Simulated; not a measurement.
# Li (Im-3m): ballistic conductance, part 2 of 2

Wanted: the ballistic conductance of Li (Im-3m) along low-index directions, as a figure of merit for narrow wires.

unnamed code; plane-wave DFT, PBE, PAW files; ballistic transport by layer matching (Landauer), zero bias.

So far, lead conductance per cell (G₀): step 3 (current along the normal of (100)) 1.20.

**6. Figures of merit**

This step: plane-wave DFT, PBE, PAW files; ballistic transport by layer matching (Landauer), zero bias; Drude sums at 300 K from the states by energy.

Numbers from this step:

```yaml
neutral_level: 0.02081 eV from the run's Fermi level
dos_at_the_fermi_level: 0.4809 states/eV a cell
dos_at_the_fermi_level_per_atom: 0.4809 states/eV an atom
plasma_energies: 6.578, 6.578, 6.578 eV
r_m_s_fermi_speed: 862743 m/s
resistivity_x_relaxation_time_principal_values: 1.13e-21, 1.13e-21, 1.13e-21 Ω m s
resistivity_x_relaxation_time: 1.13e-21 Ω m s
```

Conductivity over relaxation time, 300 K, Cartesian axes of the cell (S/(m s)):

```
884214000000000065536                     0                     0
                    0 884214000000000065536                     0
                    0                     0 884214000000000065536
```

The density of states, thermal kernel of 300 K by energy, zero at the neutral level; read off at these points:

| energy (eV) | density of states, thermal kernel of 300 K (states/eV a cell) |
| --- | --- |
| -1.50 | 0.317 |
| -1.40 | 0.325 |
| -1.35 | 0.330 |
| -1.25 | 0.338 |
| -1.20 | 0.343 |
| -1.10 | 0.351 |
| -1.00 | 0.360 |
| -0.95 | 0.364 |
| -0.85 | 0.373 |
| -0.75 | 0.383 |
| -0.70 | 0.387 |
| -0.60 | 0.397 |
| -0.55 | 0.402 |
| -0.45 | 0.413 |
| -0.35 | 0.425 |
| -0.30 | 0.431 |
| -0.20 | 0.445 |
| -0.10 | 0.461 |
| -0.05 | 0.470 |
| 0.00 | 0.481 |
| 0.05 | 0.493 |
| 0.10 | 0.508 |
| 0.20 | 0.557 |
| 0.30 | 0.605 |
| 0.35 | 0.598 |
| 0.45 | 0.574 |
| 0.55 | 0.549 |
| 0.60 | 0.537 |
| 0.70 | 0.512 |
| 0.75 | 0.500 |
| 0.85 | 0.476 |
| 0.95 | 0.452 |
| 1.00 | 0.440 |
| 1.10 | 0.416 |
| 1.20 | 0.392 |
| 1.25 | 0.380 |
| 1.35 | 0.357 |
| 1.40 | 0.345 |
| 1.50 | 0.321 |

The squared plasma energy, xx = yy = zz by chemical potential, zero at the neutral level:

| chemical potential (eV) | squared plasma energy, xx = yy = zz (eV²) |
| --- | --- |
| -1.50 | 20.2 |
| -1.40 | 21.7 |
| -1.35 | 22.4 |
| -1.25 | 24.0 |
| -1.20 | 24.7 |
| -1.10 | 26.3 |
| -1.00 | 27.9 |
| -0.95 | 28.7 |
| -0.85 | 30.3 |
| -0.75 | 31.9 |
| -0.70 | 32.8 |
| -0.60 | 34.4 |
| -0.55 | 35.2 |
| -0.45 | 36.8 |
| -0.35 | 38.3 |
| -0.30 | 39.1 |
| -0.20 | 40.6 |
| -0.10 | 42.0 |
| -0.05 | 42.6 |
| 0.00 | 43.3 |
| 0.05 | 43.8 |
| 0.10 | 44.3 |
| 0.20 | 45.1 |
| 0.30 | 45.2 |
| 0.35 | 45.1 |
| 0.45 | 44.8 |
| 0.55 | 44.3 |
| 0.60 | 44.0 |
| 0.70 | 43.4 |
| 0.75 | 43.0 |
| 0.85 | 42.1 |
| 0.95 | 41.2 |
| 1.00 | 40.6 |
| 1.10 | 39.4 |
| 1.20 | 38.2 |
| 1.25 | 37.5 |
| 1.35 | 36.0 |
| 1.40 | 35.2 |
| 1.50 | 33.6 |

The last column is rho x lambda for a spherical Fermi surface alone. Sharvin, by row:

| run | G per area (S/m²) | 0.75 / (G per area) (Ω m²) |
| --- | --- | --- |
| hkl100 | 7.56e14 | 9.92e-16 |
| hkl110 | 7.45e14 | 1.01e-15 |
| hkl211 | 7.59e14 | 9.88e-16 |

**7. Transmission mesh of span 20 Å**

This rung of the mesh ladder takes 8×8 points.

This step: plane-wave DFT, PBE, PAW files; ballistic transport by layer matching (Landauer), zero bias.

input.yaml

```yaml
crystal:
  lattice:
    - [3.0397491673, 0.0, 0.0]
    - [-1.0132497224, 2.8659029991, 0.0]
    - [0.0, 0.0, 4.9638896039]
  atoms:
    - { symbol: Li, position: [0.0, 0.0, 0.0] }
    - { symbol: Li, position: [0.5, 0.5, 0.5] }
hamiltonian:
  xc: pbe
scf:
  occupations: { method: methfessel_paxton, width: 0.05 }
kpoints:
  mp_grid: { grid: [14, 14, 8] }
output:
  transmission: { leads: [[0, 0]], kmesh: [8, 8], e_range: [-0.27, 0.27], de: 0.036 }
```

Started as:

```bash
$ dft run input.yaml --threads 4 --pin off --max-ram 14336MiB --backend cpu --events-out ev --progress --plain --runs-dir out
```

Run time: 5.4 s. Hardware: 4 threads of Arm Neoverse V1, shared host; peak memory 0.36 GiB.

The run finished with changed settings (output.transmission.kmesh = [8, 8]); it serves as a test.

**8. Transmission mesh of span 40 Å**

This rung of the mesh ladder takes 14×14 points.

input.yaml: that of step 7 with these lines changed.

```diff
@@ -15,2 +15,6 @@
 output:
-  transmission: { leads: [[0, 0]], kmesh: [8, 8], e_range: [-0.27, 0.27], de: 0.036 }
+  transmission:
+    leads: [[0, 0]]
+    kmesh: [14, 14]
+    e_range: [-0.27, 0.27]
+    de: 0.036
```

Elapsed: 12 s, on 4 threads; peak memory 0.36 GiB; 44 s of CPU time.

The run finished with changed settings (output.transmission.kmesh = [14, 14]); it serves as a test.

**9. Transmission mesh of span 130 Å: output.transmission.kmesh = [46, 46]**

This rung of the mesh ladder takes 46×46 points.

input.yaml: that of step 8 with these lines changed.

```diff
@@ -17,3 +17,3 @@
     leads: [[0, 0]]
-    kmesh: [14, 14]
+    kmesh: [46, 46]
     e_range: [-0.27, 0.27]
```

Wall time 1.8 min (4 threads); peak memory 0.36 GiB; 6.7 min of CPU time.

Numbers from this step:

| Item | Value |
| --- | --- |
| cell area | 8.712 Å² |
| ballistic conductance of the lead | 7.52e14 S/m² |
| estimated errors of the lead's conductance | 0, 1.4, 0.5 % (band edges, k-mesh, distance from neutral) |
| lead conductance per cell | 0.8454 G₀ |

Per spin. Table of open channels, zone mean, lead by energy, zero at the Fermi level:

| energy (eV) | open channels, zone mean, lead |
| --- | --- |
| -0.270 | 0.772 |
| -0.234 | 0.785 |
| -0.198 | 0.793 |
| -0.162 | 0.801 |
| -0.126 | 0.805 |
| -0.090 | 0.824 |
| -0.054 | 0.835 |
| -0.018 | 0.841 |
| 0.018 | 0.848 |
| 0.054 | 0.860 |
| 0.090 | 0.869 |
| 0.126 | 0.875 |
| 0.162 | 0.886 |
| 0.198 | 0.903 |
| 0.234 | 0.914 |
| 0.270 | 0.921 |

Open channels over k1 and k2. At -0.0180 eV from the Fermi level (the log's summary may quote the solved energy on the other side of it).

Values, 12 rows by 16 columns, each cell a mean:
```
0.15 0.80 1.00 1.00 1.00 1.00 1.00 1.00 1.00 0.84 0.54 0.26 0.14 0.00 0.00 0.00
0.79 1.00 1.00 1.00 1.00 1.00 1.00 1.00 1.00 1.00 0.99 0.78 0.14 0.00 0.00 0.00
1.00 1.00 1.00 1.00 1.00 1.00 1.00 1.00 1.00 1.00 1.00 1.00 0.92 0.32 0.00 0.14
1.00 1.00 1.00 1.00 1.00 1.00 1.00 1.00 1.00 1.00 1.00 1.00 1.00 0.99 0.47 0.35
1.00 1.00 1.00 1.00 1.00 1.00 1.00 1.00 1.00 1.00 1.00 1.00 1.00 1.00 0.99 0.69
1.09 1.00 1.00 1.00 1.00 1.00 1.00 1.00 1.00 1.00 1.00 1.00 1.00 1.00 1.00 0.92
0.91 1.00 1.00 1.00 1.00 1.00 1.00 1.00 1.00 1.00 1.00 1.00 1.00 1.00 1.00 1.00
0.71 0.75 1.00 1.00 1.00 1.00 1.00 1.00 1.00 1.00 1.00 1.00 1.00 1.00 1.00 1.00
0.70 0.09 0.76 1.00 1.00 1.00 1.00 1.00 1.00 1.00 1.00 1.00 1.00 1.00 1.00 1.00
0.39 0.00 0.03 0.54 0.98 1.00 1.00 1.00 1.00 1.00 1.00 1.00 1.00 1.00 1.00 1.00
0.06 0.00 0.00 0.00 0.30 0.81 1.00 1.00 1.00 1.00 1.00 1.00 1.00 1.00 1.00 0.89
0.00 0.00 0.15 0.31 0.52 0.54 0.83 0.92 1.09 1.00 1.00 1.00 1.00 0.98 0.64 0.22
```
Columns: k1 (b1) from -0.5 to 0.478; rows upwards: k2 (b2) from -0.5 to 0.478.

**10. Conductance against the mesh**

This step: plane-wave DFT, PBE, PAW files; ballistic transport by layer matching (Landauer), zero bias; conductance against the mesh across the current.

Table of ballistic conductance of the lead by span of the mesh:

| span of the mesh (Å) | ballistic conductance of the lead (S/m²) |
| --- | --- |
| 20.0 | 7.7e14 |
| 40.0 | 7.8e14 |
| 80.0 | 7.5e14 |
| 130.0 | 7.5e14 |

**11. Results**

| Item | Value |
| --- | --- |
| Sharvin conductance along the normal of (100) | 7.6e14 S/m² |
| Sharvin conductance along the normal of (110) | 7.5e14 S/m² |
| Sharvin conductance along the normal of (211) | 7.6e14 S/m² |
| DOS at the Fermi level per atom | 0.481 states/eV an atom |
| r.m.s. Fermi speed | 8.6e5 m/s |
| resistivity × relaxation time | 1.1e-21 Ω m s |

Li (Im-3m) conducts ballistically at 0.75 to 0.76×10¹⁵ S/m², below copper's free-electron value, G0 k_F²/4π = 1.14×10¹⁵ S/m² for k_F = 1.36 Å⁻¹. The mean over these directions is 0.75×10¹⁵ S/m²; for a spherical Fermi surface 3/(4 G/A) would give ρλ = 10.0×10⁻¹⁶ Ω m², and narrow wires want a small ρλ. The best direction conducts 1.8 % more than the worst; with an error estimate of up to 3.7 % on each value, that isn't resolved. With the measured resistivity, 9.55 µΩ cm at 300 K (CRC Handbook of Chemistry and Physics, 84th ed., 2003, Electrical Resistivity of Pure Metals), ρτ gives a relaxation time of 12 fs and a mean free path near 10 nm. A ballistic conductance counts channels; it says nothing of how often electrons scatter.

[Logs are printed without paths, hosts, clocks, repeated set-up lines and the standing remarks that a program may print on its own settings, such as how far it seeks lower states.]

[Hosts, paths, dates, database ids (printed as entryN), source tags and the programs' standing remarks are cut or masked in the printed files.]
